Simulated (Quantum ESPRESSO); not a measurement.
## NbSi3 (Pm-3m): faulty phonon inputs

Wanted: the program's answer to mistakes in the inputs for NbSi3 (Pm-3m).

Method: DFT LDA, scalar-relativistic, plane waves, JTH PAW pseudopotentials, in Quantum ESPRESSO 7.5.

The structure was built from a prototype and need not be the compound's stable phase.

### 1. Set-up

The structure is cubic, space group Pm-3m (No. 221). Conventional cell: a = 3.828 Å, b = 3.828 Å, c = 3.828 Å, α = 90.00°, β = 90.00°, γ = 90.00°. Nearest to Nb lie 12 Si at 2.71 Å. Si has 4 Nb at 2.71 Å and 8 Si at 2.71 Å nearest. Farther neighbours are not listed.

### 2. Ground state

Perturbation theory inherits every error of the wavefunctions, so the threshold is set near the limit of the arithmetic. Occupations are smeared.

File scf.in:

```
 &control
    calculation='scf',
    prefix='x',
    outdir='./tmp',
    pseudo_dir='./pseudo',
    tprnfor=.true.,
    tstress=.true.,
 /
 &system
    ibrav=0,
    nat=4,
    ntyp=2,
    ecutwfc=40.0,
    ecutrho=200.0,
    occupations='smearing',
    smearing='mv',
    degauss=0.02,
 /
 &electrons
    conv_thr=1.0d-12,
    mixing_beta=0.7,
    electron_maxstep=100,
 /
ATOMIC_SPECIES
 Nb     92.9064  Nb.upf
 Si     28.0850  Si.upf
CELL_PARAMETERS angstrom
     3.827661318    0.000000000    0.000000000
     0.000000000    3.827661318    0.000000000
     0.000000000    0.000000000    3.827661318
ATOMIC_POSITIONS crystal
 Nb     0.000000000   0.000000000   0.000000000
 Si     0.000000000   0.500000000   0.500000000
 Si     0.500000000   0.000000000   0.500000000
 Si     0.500000000   0.500000000   0.000000000
K_POINTS automatic
 8 8 8 0 0 0
```

Command:

```console
$ OMP_NUM_THREADS=1 mpirun -n 4 pw.x -nk 4 -in scf.in > scf.out
```

What it wrote:

```text
[banners, grids, parts of the stress and lines that vanish by symmetry left out]
Program PWSCF v.7.5
     file Nb.upf: wavefunction(s)  5S 5P 4D 0D renormalized
     file Si.upf: wavefunction(s)  0S 0P renormalized
[...]
kinetic-energy cutoff     =      40.0000  Ry
     charge density cutoff     =     200.0000  Ry
     scf convergence threshold =      1.0E-12
[...]
Exchange-correlation= SLA PW NOGX NOGC
                           (   1   4   0   0   0   0   0)
[...]
48 Sym. Ops., with inversion, found
[...]
number of k points=    35  Marzari-Vanderbilt smearing, width (Ry)=  0.0200
[...]
c_bands:  1 eigenvalues not converged
[...]
c_bands:  2 eigenvalues not converged
[...]
End of self-consistent calculation
[...]
the Fermi energy is    14.4765 ev
!    total energy              =    -460.00674534 Ry
[...]
convergence has been achieved in  14 iterations
[...]
atom    1 type  1   force =     0.00000000    0.00000000    0.00000000
     atom    2 type  2   force =     0.00000000    0.00000000    0.00000000
     atom    3 type  2   force =     0.00000000    0.00000000    0.00000000
     atom    4 type  2   force =     0.00000000    0.00000000    0.00000000
     Total force =     0.000000     Total SCF correction =     0.000000
[...]
total   stress  (Ry/bohr**3)                   (kbar)     P=        0.22
[...]
XML data file, charge density, pseudopotentials, collected wavefunctions

   JOB DONE.
```

Run time: 9.2 s. Hardware: 4 MPI ranks of Arm Neoverse V2, shared host; 37 s of CPU time.

Numbers from this step:

- volume per atom: 14.02 Å³
- pressure: 0.02200 GPa
- gap on the k-mesh: 0 eV

The cell stands at 0.022 GPa, close enough for phonons.

### 3. Linear response at Γ

At q = 0 one unit cell holds all displacements; symmetry groups them into irreducible representations that are solved one by one. With smeared occupations no response to a homogeneous field can be asked.

File ph.in:

```
phonons
 &inputph
    prefix='x',
    outdir='./tmp',
    fildyn='g.dyn',
    tr2_ph=1.0d-18,
    alpha_mix(1)=0.4,
    nmix_ph=8,
 /
0.000000000000 0.000000000000 0.000000000000
```

Command:

```console
$ OMP_NUM_THREADS=1 mpirun -n 4 ph.x -nk 4 -in ph.in > ph.out
```

What it wrote:

```text
[banners, grids, parts of the stress and lines that vanish by symmetry left out]
[banner, memory and clock lines left out]
Program PHONON v.7.5

     ./tmp/x.save/

     file Nb.upf: wavefunction(s)  5S 5P 4D 0D renormalized
     file Si.upf: wavefunction(s)  0S 0P renormalized

     IMPORTANT: XC functional enforced from input :
     Exchange-correlation= PW
                           (   1   4   0   0   0   0   0)
     Any further DFT definition will be discarded
     Please, verify this is what you really want

     G-vector sticks info

     Check: negative core charge=   -0.000013

     negative rho (up, down):  2.115E-02 0.000E+00
     Reading collected, re-writing distributed wavefunctions in ./tmp/

     Number and degeneracy of irreps per q-point
       N         xq(1)         xq(2)         xq(3)   N irreps
       1   0.000000000   0.000000000   0.000000000       4
        3   3   3   3

     Calculation of q =    0.0000000   0.0000000   0.0000000

     phonons

     bravais-lattice index     =            0
     lattice parameter (alat)  =       7.2332  a.u.
     unit-cell volume          =     378.4401 (a.u.)^3
     number of atoms/cell      =            4
     number of atomic types    =            2
     kinetic-energy cut-off    =      40.0000  Ry
     charge density cut-off    =     200.0000  Ry
     convergence threshold     =      1.0E-18
     beta                      =       0.4000
     number of iterations used =            8
     Exchange-correlation= PW
                           (   1   4   0   0   0   0   0)

     celldm(1)=    7.23323  celldm(2)=    0.00000  celldm(3)=    0.00000
     celldm(4)=    0.00000  celldm(5)=    0.00000  celldm(6)=    0.00000

     crystal axes: (cart. coord. in units of alat)
               a(1) = (  1.0000  0.0000  0.0000 )
               a(2) = (  0.0000  1.0000  0.0000 )
               a(3) = (  0.0000  0.0000  1.0000 )

     reciprocal axes: (cart. coord. in units 2 pi/alat)
               b(1) = (  1.0000  0.0000  0.0000 )
               b(2) = (  0.0000  1.0000  0.0000 )
               b(3) = (  0.0000  0.0000  1.0000 )

     Atoms inside the unit cell:

     Cartesian axes

     site n.  atom      mass           positions (alat units)
        1  Nb     92.9064   tau(    1) = (    0.00000    0.00000    0.00000  )
        2  Si     28.0850   tau(    2) = (    0.00000    0.50000    0.50000  )
        3  Si     28.0850   tau(    3) = (    0.50000    0.00000    0.50000  )
        4  Si     28.0850   tau(    4) = (    0.50000    0.50000    0.00000  )

     Computing dynamical matrix for
                    q = (   0.0000000   0.0000000   0.0000000 )

     49 Sym.Ops. (with q -> -q+G )

     G cutoff =  265.0544  (  18037 G-vectors)     FFT grid: ( 36, 36, 36)
     G cutoff =  212.0435  (  13037 G-vectors)  smooth grid: ( 30, 30, 30)

     number of k points=    35  Marzari-Vanderbilt smearing, width (Ry)=  0.0200
                       cart. coord. in units 2pi/alat
        k(    1) = (   0.0000000   0.0000000   0.0000000), wk =   0.0039062
        k(    2) = (   0.0000000   0.0000000   0.1250000), wk =   0.0234375
        k(    3) = (   0.0000000   0.0000000   0.2500000), wk =   0.0234375
        [... further k-points left out ...]

     PseudoPot. # 1 for Nb read from file:
     ./pseudo/Nb.upf
     Pseudo is Projector augmented-wave + core cor, Zval = 13.0
     Shape of augmentation charge: BESSEL
     Using radial grid of 1074 points,  6 beta functions with:
                l(1) =   0
                l(2) =   0
                l(3) =   1
                l(4) =   1
                l(5) =   2
                l(6) =   2
     Q(r) pseudized with 0 coefficients

     PseudoPot. # 2 for Si read from file:
     ./pseudo/Si.upf
     Pseudo is Projector augmented-wave + core cor, Zval =  4.0
     Shape of augmentation charge: BESSEL
     Using radial grid of  988 points,  4 beta functions with:
                l(1) =   0
                l(2) =   0
                l(3) =   1
                l(4) =   1
     Q(r) pseudized with 0 coefficients

     Mode symmetry, O_h (m-3m)  point group:

     Atomic displacements:
     There are    4 irreducible representations

     Representation     1      3 modes -  To be done

     Representation     2      3 modes -  To be done

     Representation     3      3 modes -  To be done

     Representation     4      3 modes -  To be done

     Alpha used in Ewald sum =   1.9000

     negative rho (up, down):  2.115E-02 0.000E+00

     Representation #   1 modes #   1   2   3

     Self-consistent Calculation
      iter #   1   av.it.:   6.0
      thresh= 1.000E-02 alpha_mix =  0.400 |ddv_scf|^2 =  2.587E-07
      iter #   2   av.it.:  16.4
      thresh= 5.086E-05 alpha_mix =  0.400 |ddv_scf|^2 =  3.616E-09
      iter #   3   av.it.:  17.2
      thresh= 6.013E-06 alpha_mix =  0.400 |ddv_scf|^2 =  9.228E-10
      iter #   4   av.it.:  17.7
      thresh= 3.038E-06 alpha_mix =  0.400 |ddv_scf|^2 =  7.094E-12
      iter #   5   av.it.:  18.7
      thresh= 2.663E-07 alpha_mix =  0.400 |ddv_scf|^2 =  4.026E-13
      iter #   6   av.it.:  18.6
      thresh= 6.345E-08 alpha_mix =  0.400 |ddv_scf|^2 =  1.401E-14
      iter #   7   av.it.:  18.6
      thresh= 1.184E-08 alpha_mix =  0.400 |ddv_scf|^2 =  1.414E-15
      iter #   8   av.it.:  18.1
      thresh= 3.760E-09 alpha_mix =  0.400 |ddv_scf|^2 =  7.301E-18
      iter #   9   av.it.:  18.8
      thresh= 2.702E-10 alpha_mix =  0.400 |ddv_scf|^2 =  3.242E-19

     End of self-consistent calculation

     Convergence has been achieved

     Representation #   2 modes #   4   5   6

     Self-consistent Calculation
      iter #   1   av.it.:   4.8
      thresh= 1.000E-02 alpha_mix =  0.400 |ddv_scf|^2 =  5.149E-08
      iter #   2   av.it.:  15.8
      thresh= 2.269E-05 alpha_mix =  0.400 |ddv_scf|^2 =  2.578E-09
      iter #   3   av.it.:  16.3
      thresh= 5.077E-06 alpha_mix =  0.400 |ddv_scf|^2 =  7.823E-10
      iter #   4   av.it.:  16.4
      thresh= 2.797E-06 alpha_mix =  0.400 |ddv_scf|^2 =  1.688E-11
      iter #   5   av.it.:  17.7
      thresh= 4.108E-07 alpha_mix =  0.400 |ddv_scf|^2 =  2.652E-13
[...]
End of self-consistent calculation

     Convergence has been achieved

     Representation #   3 modes #   7   8   9

     Self-consistent Calculation
[...]
End of self-consistent calculation

     Convergence has been achieved

     Representation #   4 modes #  10  11  12

     Self-consistent Calculation
[...]
iter #   2   av.it.:  17.3
      thresh= 9.641E-06 alpha_mix =  0.400 |ddv_scf|^2 =  2.597E-09
      iter #   3   av.it.:  17.6
      thresh= 5.096E-06 alpha_mix =  0.400 |ddv_scf|^2 =  1.098E-10
      iter #   4   av.it.:  17.6
      thresh= 1.048E-06 alpha_mix =  0.400 |ddv_scf|^2 =  4.966E-13
      iter #   5   av.it.:  17.3
      thresh= 7.047E-08 alpha_mix =  0.400 |ddv_scf|^2 =  1.833E-13
      iter #   6   av.it.:  18.1
      thresh= 4.281E-08 alpha_mix =  0.400 |ddv_scf|^2 =  1.956E-16
      iter #   7   av.it.:  18.5
      thresh= 1.398E-09 alpha_mix =  0.400 |ddv_scf|^2 =  1.406E-17
      iter #   8   av.it.:  17.8
      thresh= 3.749E-10 alpha_mix =  0.400 |ddv_scf|^2 =  2.071E-19

     End of self-consistent calculation

     Convergence has been achieved

     Number of q in the star =    1
     List of q in the star:
          1   0.000000000   0.000000000   0.000000000

     Diagonalizing the dynamical matrix

     q = (    0.000000000   0.000000000   0.000000000 )

 **************************************************************************
     freq (    1) =      -2.304012 [THz] =     -76.853571 [cm-1]
     freq (    2) =      -2.304012 [THz] =     -76.853571 [cm-1]
     freq (    3) =      -2.304012 [THz] =     -76.853571 [cm-1]
     freq (    4) =       0.066142 [THz] =       2.206251 [cm-1]
     freq (    5) =       0.066142 [THz] =       2.206251 [cm-1]
     freq (    6) =       0.066142 [THz] =       2.206251 [cm-1]
     freq (    7) =       7.128809 [THz] =     237.791487 [cm-1]
     freq (    8) =       7.128809 [THz] =     237.791487 [cm-1]
     freq (    9) =       7.128809 [THz] =     237.791487 [cm-1]
     freq (   10) =       8.166819 [THz] =     272.415747 [cm-1]
     freq (   11) =       8.166819 [THz] =     272.415747 [cm-1]
     freq (   12) =       8.166819 [THz] =     272.415747 [cm-1]
 **************************************************************************

     Mode symmetry, O_h (m-3m)  point group:

     freq (   1-   3) =        -76.9  [cm-1]   --> T_1u G_15  G_4- I
     freq (   4-   6) =          2.2  [cm-1]   --> T_1u G_15  G_4- I
     freq (   7-   9) =        237.8  [cm-1]   --> T_2u G_25  G_5-
     freq (  10-  12) =        272.4  [cm-1]   --> T_1u G_15  G_4- I
```

Run time: 2.8 min. Hardware: 4 MPI ranks.

Read from the output:

| Item | Value |
| --- | --- |
| largest acoustic frequency at the zone centre before the sum rule | 2.21 cm⁻¹ |
| highest optical zone-centre mode (no LO-TO term) | 272.4 cm⁻¹ |
| lowest optical zone-centre mode | -76.85 cm⁻¹ |

The acoustic modes at Γ come out as far as 2.2 cm⁻¹ from zero, where they should vanish, a small numerical error. The lowest optical mode is imaginary, 77i cm⁻¹, an instability at this level and on this k mesh.

### 4. Linear response at Γ: a needlessly tight threshold

A fault is put into the input on purpose.

It starts from a fresh copy of the ground state of step 2.

File ph.in:

```
phonons
 &inputph
    prefix='x',
    outdir='./tmp',
    fildyn='b.dyn',
    tr2_ph=1.0d-30,
    alpha_mix(1)=0.4,
    nmix_ph=8,
    niter_ph=50,
 /
0.000000000000 0.000000000000 0.000000000000
```

What it wrote:

```text
[banners, grids, parts of the stress and lines that vanish by symmetry left out]
[banner, memory and clock lines left out]
Program PHONON v.7.5

[...]
Exchange-correlation= PW
                           (   1   4   0   0   0   0   0)
[...]
kinetic-energy cut-off    =      40.0000  Ry
     charge density cut-off    =     200.0000  Ry
     convergence threshold     =      1.0E-30
[...]
Exchange-correlation= PW
                           (   1   4   0   0   0   0   0)
[...]
q = (   0.0000000   0.0000000   0.0000000 )
     49 Sym.Ops. (with q -> -q+G )
     G cutoff =  265.0544  (  18037 G-vectors)     FFT grid: ( 36, 36, 36)
     G cutoff =  212.0435  (  13037 G-vectors)  smooth grid: ( 30, 30, 30)
     number of k points=    35  Marzari-Vanderbilt smearing, width (Ry)=  0.0200
[...]
Mode symmetry, O_h (m-3m)  point group:
[...]
Representation #   1 modes #   1   2   3
[...]
End of self-consistent calculation
     Convergence has been achieved
     Representation #   2 modes #   4   5   6
[...]
End of self-consistent calculation
     Convergence has been achieved
     Representation #   3 modes #   7   8   9
[...]
End of self-consistent calculation
     Convergence has been achieved
     Representation #   4 modes #  10  11  12
[...]
thresh= 9.641E-06 alpha_mix =  0.400 |ddv_scf|^2 =  2.597E-09
      iter #   3   av.it.:  17.6
      thresh= 5.096E-06 alpha_mix =  0.400 |ddv_scf|^2 =  1.098E-10
```

It took 4 min on 4 MPI ranks.

The run was cut off at its time limit.

The fault: a needlessly tight threshold.

The extra iterations cost time; the tr2_ph of the sound run is enough.

### 5. Response at one wavevector: a field response off the zone centre

It starts from a fresh copy of the ground state of step 2.

File ph.in:

```
phonons
 &inputph
    prefix='x',
    outdir='./tmp',
    fildyn='b.dyn',
    tr2_ph=1.0d-18,
    epsil=.true.,
    alpha_mix(1)=0.4,
    nmix_ph=8,
 /
0.300000000000 0.000000000000 0.000000000000
```

What it wrote:

```text
[banner, memory and clock lines left out]
Program PHONON v.7.5

 %%%%%%%%%%%%%%%%%%%%%%%%%%%%%%%%%%%%%%%%%%%%%%%%%%%%%%%%%%%%%%%%%%%%%%%%%%%%%%
     Error in routine phq_readin (1):
     gamma is needed for elec.field
 %%%%%%%%%%%%%%%%%%%%%%%%%%%%%%%%%%%%%%%%%%%%%%%%%%%%%%%%%%%%%%%%%%%%%%%%%%%%%%

     stopping ...
```

Wall time 0.5 s (4 MPI ranks).

The program refused the input: “Error in routine phq_readin (1): gamma is needed for elec.field”.

The fault: a field response off the zone centre.

A homogeneous field has q = 0; epsil belongs to the run at Γ.

### 6. Results

```yaml
a_needlessly_tight_threshold_ph_x: cut off at the time limit
a_field_response_off_the_zone_centre_ph_x: refused: Error in routine phq_readin (1): gamma is needed for elec.field
```

**Reading.** An error message ends the chain for a field response off the zone centre. With a needlessly tight threshold the run met its time limit without a result.

[Host names and launcher messages were left out of these logs when they were recorded.]

[Logs are printed without paths, hosts, clocks, repeated set-up lines and the standing remarks that a program may print on its own settings, such as how far it seeks lower states.]

[Hosts, paths, dates, database ids (printed as entryN), source tags and the programs' standing remarks are cut or masked in the printed files.]
